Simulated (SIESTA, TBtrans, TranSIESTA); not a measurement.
# Sb chain with a C atom bridging one bond: electron transport

How does Sb chain with a C atom bridging one bond carry current as the voltage rises? The current runs along the third cell vector; the first and last atoms are layers of the leads.

Main program and level: SIESTA 5.4.2, TranSIESTA 5.4.2 and TBtrans 5.4.2; PBEsol, numerical atomic orbitals (SZP), PseudoDojo norm-conserving files converted to PSML; Green functions with half-infinite leads, in the first sound run; inputs show where later runs differ.

Report form: the programs' logs are mostly left out.

### 1. Set-up

The cell holds 11 atoms: 10 Sb and 1 C. Its edges and angles: a = 9.000 Å, b = 9.000 Å, c = 27.700 Å, α = 90.0°, β = 90.0°, γ = 90.0°. Regions: left electrode layer, 3 atoms (3 Sb); scattering region, 5 atoms (4 Sb and 1 C); right electrode layer, 3 atoms (3 Sb). Vacuum lies along a and b. The structure's axis is c.

Coordinates:

```xyz
11
Lattice="9.0000 0.0000 0.0000 0.0000 9.0000 0.0000 0.0000 0.0000 27.7000" Properties=species:S:1:pos:R:3
Sb    4.5000    4.5000    1.3750
Sb    4.5000    4.5000    4.1250
Sb    4.5000    4.5000    6.8750
Sb    4.5000    4.5000    9.6250
Sb    4.5000    4.5000   12.3750
C     5.8059    4.5000   13.8500
Sb    4.5000    4.5000   15.3250
Sb    4.5000    4.5000   18.0750
Sb    4.5000    4.5000   20.8250
Sb    4.5000    4.5000   23.5750
Sb    4.5000    4.5000   26.3250
```

### 2. Bulk run of the lead

First the electrode alone: a periodic run of one principal layer, saved for the self-energies. Its Fermi level is the reference for all that follows.

ELEC.fdf reads:

```
SystemLabel ELEC
NumberOfAtoms 3
NumberOfSpecies 2
%block ChemicalSpeciesLabel
  1 51 Sb
  2 6 C
%endblock ChemicalSpeciesLabel
LatticeConstant 1.0 Ang
%block LatticeVectors
  9.000000 0.000000 0.000000
  0.000000 9.000000 0.000000
  0.000000 0.000000 8.250000
%endblock LatticeVectors
AtomicCoordinatesFormat Ang
%block AtomicCoordinatesAndAtomicSpecies
  4.500000 4.500000 1.375000 1
  4.500000 4.500000 4.125000 1
  4.500000 4.500000 6.875000 1
%endblock AtomicCoordinatesAndAtomicSpecies
XC.Functional GGA
XC.Authors PBEsol
PAO.BasisSize SZP
PAO.EnergyShift 0.01 Ry
PAO.SplitNorm 0.15
Mesh.Cutoff 250 Ry
ElectronicTemperature 300 K
Spin non-polarized
MaxSCFIterations 200
SCF.MustConverge true
SCF.DM.Tolerance 0.0001
SCF.H.Tolerance 0.001 eV
SCF.Mixer.Method Pulay
SCF.Mixer.Weight 0.1
SCF.Mixer.History 10
WriteMullikenPop 1
%block kgrid.MonkhorstPack
  1 0 0 0.0
  0 1 0 0.0
  0 0 38 0.0
%endblock kgrid.MonkhorstPack
Diag.ParallelOverK true
TS.HS.Save true
TS.DE.Save true
```

Run with:

```console
$ OMP_NUM_THREADS=1 mpirun -n 2 siesta ELEC.fdf > main.lead.out
```

Elapsed: 4.1 s, on 2 MPI ranks of Arm Neoverse V2, shared host; peak memory 0.41 GiB.

Numbers from this step:

- free energy: -7402.1981 eV
- Fermi energy: -4.510 eV
- orbitals: 42
- largest coupling past the next principal layer: 0 eV

SIESTA lists orbital radii in bohr. The longest on the lead's atoms, 6.78 bohr, is 3.59 Å, so two such orbitals overlap up to 7.17 Å; the nearest atoms of layers two apart are 11.00 Å apart. The projectors of the pseudopotentials let the Hamiltonian reach a little farther than the overlap.

The open system couples each principal layer to its neighbours alone. The stored Hamiltonian has no element past the next layer.

### 3. The junction at zero bias, case first run

This step: PBEsol, numerical atomic orbitals (SZP), PseudoDojo norm-conserving files converted to PSML; open system by non-equilibrium Green functions (TranSIESTA 5.4.2).

Now the junction itself. A periodic cycle gives a start, then the density is found from Green functions with open boundaries, summed on a complex contour that starts below the deepest valence shell.

DEV.fdf reads:

```
SystemLabel DEV
NumberOfAtoms 11
NumberOfSpecies 2
%block ChemicalSpeciesLabel
  1 51 Sb
  2 6 C
%endblock ChemicalSpeciesLabel
LatticeConstant 1.0 Ang
%block LatticeVectors
  9.000000 0.000000 0.000000
  0.000000 9.000000 0.000000
  0.000000 0.000000 27.700000
%endblock LatticeVectors
AtomicCoordinatesFormat Ang
%block AtomicCoordinatesAndAtomicSpecies
  4.500000 4.500000 1.375000 1
  4.500000 4.500000 4.125000 1
  4.500000 4.500000 6.875000 1
  4.500000 4.500000 9.625000 1
  4.500000 4.500000 12.375000 1
  5.805862 4.500000 13.850000 2
  4.500000 4.500000 15.325000 1
  4.500000 4.500000 18.075000 1
  4.500000 4.500000 20.825000 1
  4.500000 4.500000 23.575000 1
  4.500000 4.500000 26.325000 1
%endblock AtomicCoordinatesAndAtomicSpecies
XC.Functional GGA
XC.Authors PBEsol
PAO.BasisSize SZP
PAO.EnergyShift 0.01 Ry
PAO.SplitNorm 0.15
Mesh.Cutoff 250 Ry
ElectronicTemperature 300 K
Spin non-polarized
MaxSCFIterations 200
SCF.MustConverge true
SCF.DM.Tolerance 0.002
SCF.H.Tolerance 0.03 eV
TS.SCF.DM.Tolerance 0.0001
TS.SCF.H.Tolerance 2.205e-04 Ry
SCF.Mixer.Method Pulay
SCF.Mixer.Weight 0.1
SCF.Mixer.History 10
WriteMullikenPop 1
%block kgrid.MonkhorstPack
  1 0 0 0.0
  0 1 0 0.0
  0 0 6 0.0
%endblock kgrid.MonkhorstPack
%block TS.Elecs
  Left
  Right
%endblock TS.Elecs
%block TS.Elec.Left
  HS ELEC.TSHS
  DM-init bulk
  chemical-potential Left
  semi-inf-direction -A3
  electrode-position 1
  bulk true
  Eta 0.0001 eV
  Out-of-core true
  tbt.Out-of-core false
%endblock TS.Elec.Left
%block TS.Elec.Right
  HS ELEC.TSHS
  DM-init bulk
  chemical-potential Right
  semi-inf-direction +A3
  electrode-position end -1
  bulk true
  Eta 0.0001 eV
  Out-of-core true
  tbt.Out-of-core false
%endblock TS.Elec.Right
%block TS.ChemPots
  Left
  Right
%endblock TS.ChemPots
%block TS.ChemPot.Left
  mu V/2
  contour.eq
    begin
      C-Left
      T-Left
    end
%endblock TS.ChemPot.Left
%block TS.Contour.C-Left
  part circle
  from -50.0 eV + V/2 to -10 kT + V/2
  points 25
  method g-legendre
%endblock TS.Contour.C-Left
%block TS.Contour.T-Left
  part tail
  from prev to inf
  points 10
  method g-fermi
%endblock TS.Contour.T-Left
%block TS.ChemPot.Right
  mu -V/2
  contour.eq
    begin
      C-Right
      T-Right
    end
%endblock TS.ChemPot.Right
%block TS.Contour.C-Right
  part circle
  from -50.0 eV - V/2 to -10 kT - V/2
  points 25
  method g-legendre
%endblock TS.Contour.C-Right
%block TS.Contour.T-Right
  part tail
  from prev to inf
  points 10
  method g-fermi
%endblock TS.Contour.T-Right
TS.Elecs.Neglect.Principal true
TS.Contours.Eq.Pole 2.5 eV
%block TS.Contours.nEq
  neq
%endblock TS.Contours.nEq
%block TS.Contour.nEq.neq
  part line
  from -|V|/2 - 5 kT to |V|/2 + 5 kT
  delta 0.02 eV
  method mid-rule
%endblock TS.Contour.nEq.neq
SaveElectrostaticPotential true
DM.UseSaveDM true
SolutionMethod transiesta
TS.Voltage 0 eV
TS.SCF.dQ.Converge false
TS.Contours.nEq.Eta 0.005 eV
```

Run with:

```console
$ OMP_NUM_THREADS=1 mpirun -n 2 siesta DEV.fdf > main.scf0.out
```

Run time: 24 s. Hardware: 2 MPI ranks; peak memory 0.65 GiB.

Numbers from this step:

```yaml
orbitals: 149
excess_charge_of_the_open_region: -0.00231 e
```

The open region is not held to a fixed charge; it ends 0.0023 electron under neutrality, which is small. The largest force on an atom between the electrode layers and over 3 Å from them is 3.4 eV/Å, so this geometry lies far from its minimum at this level.

### 4. T(E) at 0 V, case first run

This step: PBEsol, numerical atomic orbitals (SZP), PseudoDojo norm-conserving files converted to PSML; open system by non-equilibrium Green functions (TBtrans 5.4.2).

T(E) comes from the Green function of the saved Hamiltonian with both leads attached, energy by energy.

TBT.fdf reads:

```
TS.Voltage 0 eV
%block TBT.k
  1 0 0 0.0
  0 1 0 0.0
  0 0 1 0.0
%endblock TBT.k
%block TBT.Contour.line
  from -2.0125 eV to 2.0125 eV
  delta 0.025 eV
  method mid-rule
%endblock TBT.Contour.line
TBT.T.Bulk true
TBT.DOS.Gf true
TBT.T.Eig 3
TBT.Elecs.Eta 0.0001 eV
TBT.DOS.A true
TBT.Current.Orb true
%include DEV.fdf
```

Run with:

```console
$ OMP_NUM_THREADS=1 mpirun -n 2 tbtrans TBT.fdf > main.tbt0.out
```

The job ended after 1.6 s (2 MPI ranks; peak memory 0.18 GiB).

This step gave:

- transmission at the Fermi level: 1.777
- open channels of the lead: 2.999
- conductance: 1.777 G₀
- thermopower: 1.642 μV/K

One spin. The transmission by energy, zero at the Fermi level:

energy (eV), transmission and a bar from the least value:
```
   -2.000       0.21 
   -1.900       0.28 #
   -1.800       0.37 ###
   -1.700       0.46 ####
   -1.600       0.69 ########
   -1.500       1.00 ##############
   -1.400       1.21 #################
   -1.300       1.38 ####################
   -1.200       1.52 #######################
   -1.100       1.64 #########################
   -1.000       1.73 ##########################
   -0.900       1.80 ############################
   -0.800       1.85 #############################
   -0.700       1.88 #############################
   -0.600       1.91 ##############################
   -0.525       1.91 ##############################
   -0.500       1.91 ##############################
   -0.400       1.91 ##############################
   -0.300       1.89 #############################
   -0.200       1.86 #############################
   -0.100       1.82 ############################
    0.000       1.78 ###########################
    0.100       1.74 ###########################
    0.200       1.71 ##########################
    0.300       1.70 ##########################
    0.400       1.70 ##########################
    0.500       1.71 ##########################
    0.600       1.73 ##########################
    0.700       1.75 ###########################
    0.800       1.77 ###########################
    0.900       1.80 ############################
    1.000       1.83 ############################
    1.100       1.85 #############################
    1.200       1.87 #############################
    1.300       1.89 #############################
    1.400       1.91 ##############################
    1.500       1.93 ##############################
    1.575       1.93 ##############################
    1.600       1.93 ##############################
    1.700       1.91 ##############################
    1.800       1.85 #############################
    1.900       1.67 #########################
    2.000       0.99 ##############
```

Mulliken DOS an atom, one spin over height of the atomic layer and energy from the Fermi level.

Values in states/eV, 22 rows by 5 columns, each cell a mean:
```
0.348 0.238 0.146 0.238 0.348
0.477 0.304 0.193 0.304 0.477
0.486 0.307 0.189 0.307 0.486
0.484 0.309 0.191 0.309 0.484
0.480 0.313 0.203 0.313 0.480
0.475 0.322 0.224 0.322 0.475
0.465 0.335 0.257 0.335 0.465
0.448 0.354 0.304 0.354 0.448
0.424 0.375 0.359 0.375 0.424
0.401 0.394 0.412 0.394 0.401
0.397 0.402 0.440 0.402 0.397
0.432 0.397 0.427 0.397 0.432
0.502 0.381 0.380 0.381 0.502
0.587 0.365 0.323 0.365 0.587
0.674 0.352 0.270 0.352 0.674
0.757 0.342 0.223 0.342 0.757
0.824 0.333 0.186 0.333 0.824
0.861 0.319 0.155 0.319 0.861
0.822 0.290 0.124 0.290 0.822
0.475 0.209 0.084 0.209 0.475
0.096 0.145 0.080 0.145 0.096
0.080 0.149 0.102 0.149 0.080
```
Columns: height of the atomic layer (Å) from 9.62 to 18.1 (not evenly spaced); rows upwards: energy from the Fermi level (eV) from -2 to 2.

One spin. The open channels of the lead by energy, zero at the Fermi level:

```
energy (eV)  open channels of the lead
     -2.000                      1.000
     -1.900                      1.000
     -1.800                      1.000
     -1.700                      1.000
     -1.600                       2.99
     -1.500                       3.00
     -1.400                       3.00
     -1.300                       3.00
     -1.200                       3.00
     -1.100                       3.00
     -1.000                       3.00
     -0.900                       3.00
     -0.800                       3.00
     -0.700                       3.00
     -0.600                       3.00
     -0.500                       3.00
     -0.400                       3.00
     -0.300                       3.00
     -0.200                       3.00
     -0.100                       3.00
      0.000                       3.00
      0.100                       3.00
      0.200                       3.00
      0.300                       3.00
      0.400                       3.00
      0.500                       3.00
      0.600                       3.00
      0.700                       3.00
      0.800                       3.00
      0.900                       3.00
      1.000                       3.00
      1.100                       3.00
      1.200                       3.00
      1.300                       3.00
      1.400                       3.00
      1.500                       3.00
      1.600                       3.00
      1.700                       3.00
      1.800                       3.00
      1.900                       3.00
      2.000                       1.00
```

One spin; device region. Density of states, device against energy, zero at the Fermi level; read off at these points:

```
energy (eV)  density of states, device (states/eV)
      -2.00                                  0.564
      -1.90                                  0.559
      -1.80                                  0.558
      -1.70                                  0.565
      -1.60                                   1.10
      -1.50                                   2.02
      -1.40                                   2.33
      -1.30                                   2.47
      -1.20                                   2.52
      -1.15                                   2.53
      -1.10                                   2.52
      -1.00                                   2.50
      -0.90                                   2.46
      -0.80                                   2.41
      -0.70                                   2.35
      -0.60                                   2.30
      -0.50                                   2.25
      -0.40                                   2.20
      -0.30                                   2.16
      -0.20                                   2.12
      -0.10                                   2.09
       0.00                                   2.06
       0.10                                   2.04
       0.20                                   2.02
       0.30                                   2.00
       0.40                                   1.97
       0.50                                   1.95
       0.60                                   1.92
       0.70                                   1.89
       0.80                                   1.86
       0.90                                   1.84
       1.00                                   1.82
       1.10                                   1.80
       1.20                                   1.79
       1.30                                   1.78
       1.40                                   1.78
       1.50                                   1.78
       1.60                                   1.78
       1.70                                   1.77
       1.80                                   1.74
       1.90                                   1.61
       2.00                                  0.456
```

Eigenchannel transmission against energy, zero at the Fermi level:

```
energy (eV)  channel 1  channel 2  channel 3
     -2.000      0.212    8.9e-11    2.8e-11
     -1.800      0.368    5.2e-10    2.9e-10
     -1.600      0.665     0.0179    0.00755
     -1.400      0.768      0.333      0.110
     -1.200      0.788      0.553      0.182
     -1.000      0.781      0.700      0.244
     -0.800      0.794      0.752      0.301
     -0.600      0.853      0.694      0.358
     -0.400      0.890      0.599      0.418
     -0.200      0.914      0.484      0.460
      0.000      0.930      0.554      0.293
      0.200      0.942      0.627      0.142
      0.400      0.951      0.696     0.0485
      0.600      0.960      0.756    0.00888
      0.800      0.970      0.805     2.1e-5
      1.000      0.980      0.843    0.00301
      1.200      0.991      0.875    0.00833
      1.400      0.999      0.901     0.0120
      1.600      0.991      0.926     0.0126
      1.800      0.951      0.895    0.00913
      2.000      0.993     1.1e-5     5.5e-8
```

The conductance is 1.78 G0. The largest eigenchannels at the Fermi level pass 0.93, 0.55 and 0.29. By hand: With G0 = 2e²/h = 77.48 µS, G = 1.78 × 77.48 µS = 138 µS, a resistance of 7.26 kΩ. Mott's formula S = −(π²k²T/3e) d ln T/dE has the factor 7.33 µV/K × eV at 300 K; T(−0.05 eV) = 1.798 and T(+0.05 eV) = 1.757 give a slope of -0.228 per eV and S ≈ 1.67 µV/K, against 1.64 from the full integral. The shot noise follows from the channels: F = ΣT(1 − T)/ΣT = 0.519 / 1.78 = 0.29.

### 5. The open system under bias, bias 0.1 V

This step: PBEsol, numerical atomic orbitals (SZP), PseudoDojo norm-conserving files converted to PSML; open system by non-equilibrium Green functions (TranSIESTA 5.4.2).

The lower lead's level is set to +0.05 eV and the upper one's to -0.05 eV. The run starts from the density of the voltage before, since a large jump in bias often fails to converge.

Changes to DEV.fdf since step 3:

```diff
@@ -35,3 +35,3 @@
 Spin non-polarized
-MaxSCFIterations 200
+MaxSCFIterations 120
 SCF.MustConverge true
@@ -40,6 +40,6 @@
 TS.SCF.DM.Tolerance 0.0001
-TS.SCF.H.Tolerance 2.205e-04 Ry
+TS.SCF.H.Tolerance 3.675e-04 Ry
 SCF.Mixer.Method Pulay
 SCF.Mixer.Weight 0.1
-SCF.Mixer.History 10
+SCF.Mixer.History 4
 WriteMullikenPop 1
@@ -134,3 +134,3 @@
 SolutionMethod transiesta
-TS.Voltage 0 eV
+TS.Voltage 0.1 eV
 TS.SCF.dQ.Converge false
```

Run with:

```console
$ OMP_NUM_THREADS=1 mpirun -n 2 siesta DEV.fdf > main.scf0.1.out
```

It took 12 s on 2 MPI ranks; peak memory 0.65 GiB.

This step gave:

```yaml
excess_charge_of_the_open_region: -0.00261 e
```

Electrostatic, mean over the points within 1.5 Å of the atoms' projections. The potential energy less that at 0 V, bias 0.1 V by z:

z (Å), potential energy less that at 0 V, bias 0.1 V (eV) and a bar from the least value:
```
        0     0.0500 ##############################
        1     0.0476 #############################
        2     0.0451 ############################
        3     0.0427 ############################
        4     0.0405 ###########################
        5     0.0386 ###########################
        6     0.0379 ##########################
        7     0.0396 ###########################
        8     0.0384 ##########################
        9     0.0237 ######################
       10     0.0167 ####################
       11     0.0199 #####################
       12     0.0161 ####################
       13     0.0057 #################
       14    -0.0025 ##############
       15    -0.0128 ###########
       16    -0.0221 ########
       17    -0.0234 ########
       18    -0.0186 #########
       19    -0.0311 #####
       20    -0.0422 ##
       21    -0.0406 ##
       22    -0.0392 ###
       23    -0.0401 ###
       24    -0.0418 ##
       25    -0.0439 #
       26    -0.0462 #
       27    -0.0487
```

The open region is not held to a fixed charge; it ends 0.0026 electron under neutrality, which is small. Over a third of the bias falls in the electrode layers or within 2 Å of them; a longer scattering region was not tried.

### 6. Transmission and current under bias, bias 0.1 V

This step: PBEsol, numerical atomic orbitals (SZP), PseudoDojo norm-conserving files converted to PSML; open system by non-equilibrium Green functions (TBtrans 5.4.2).

The transmission is formed anew from the Hamiltonian under bias, and the current is its integral weighted by the difference of the leads' Fermi functions.

Changes to TBT.fdf since step 4:

```diff
@@ -1,2 +1,2 @@
-TS.Voltage 0 eV
+TS.Voltage 0.1 eV
 %block TBT.k
```

Run with:

```console
$ OMP_NUM_THREADS=1 mpirun -n 2 tbtrans TBT.fdf > main.tbt0.1.out
```

Run time: 1.5 s. Hardware: 2 MPI ranks; peak memory 0.18 GiB.

This step gave:

* transmission at the Fermi level: 1.776
* current: 1.38e-5 A, both spins

One spin; bias 0.1 V. Transmission against energy, zero at the mean Fermi level:

```
energy (eV)  transmission
     -2.000         0.212
     -1.900         0.285
     -1.800         0.369
     -1.700         0.469
     -1.600         0.637
     -1.500         0.977
     -1.400          1.21
     -1.300          1.39
     -1.200          1.53
     -1.100          1.64
     -1.000          1.73
     -0.900          1.80
     -0.800          1.85
     -0.700          1.88
     -0.600          1.91
     -0.500          1.91
     -0.475          1.91
     -0.400          1.91
     -0.300          1.89
     -0.200          1.86
     -0.100          1.82
      0.000          1.78
      0.100          1.74
      0.200          1.71
      0.300          1.70
      0.400          1.70
      0.500          1.71
      0.600          1.72
      0.700          1.75
      0.800          1.77
      0.900          1.80
      1.000          1.83
      1.100          1.85
      1.200          1.87
      1.300          1.89
      1.400          1.91
      1.500          1.92
      1.575          1.93
      1.600          1.93
      1.700          1.91
      1.800          1.84
      1.900          1.61
      2.000         0.982
```

The current is 13.8 μA for both spins, so I/V is 1.78 G0. TBtrans prints one spin, half of that. By hand: Landauer's sum over the window from -0.05 to 0.05 eV: T at five even points is 1.80, 1.79, 1.78, 1.77, 1.76, Simpson's rule gives a mean of 1.78, and I ≈ 77.48 µS × 1.78 × 0.1 V = 13.8 μA, with sharp Fermi edges.

(Part 1 of 3 ends here.)

[Logs are printed without paths, hosts, clocks, repeated set-up lines and the standing remarks that a program may print on its own settings, such as how far it seeks lower states.]

[Hosts, paths, dates, database ids (printed as entryN), source tags and the programs' standing remarks are cut or masked in the printed files.]
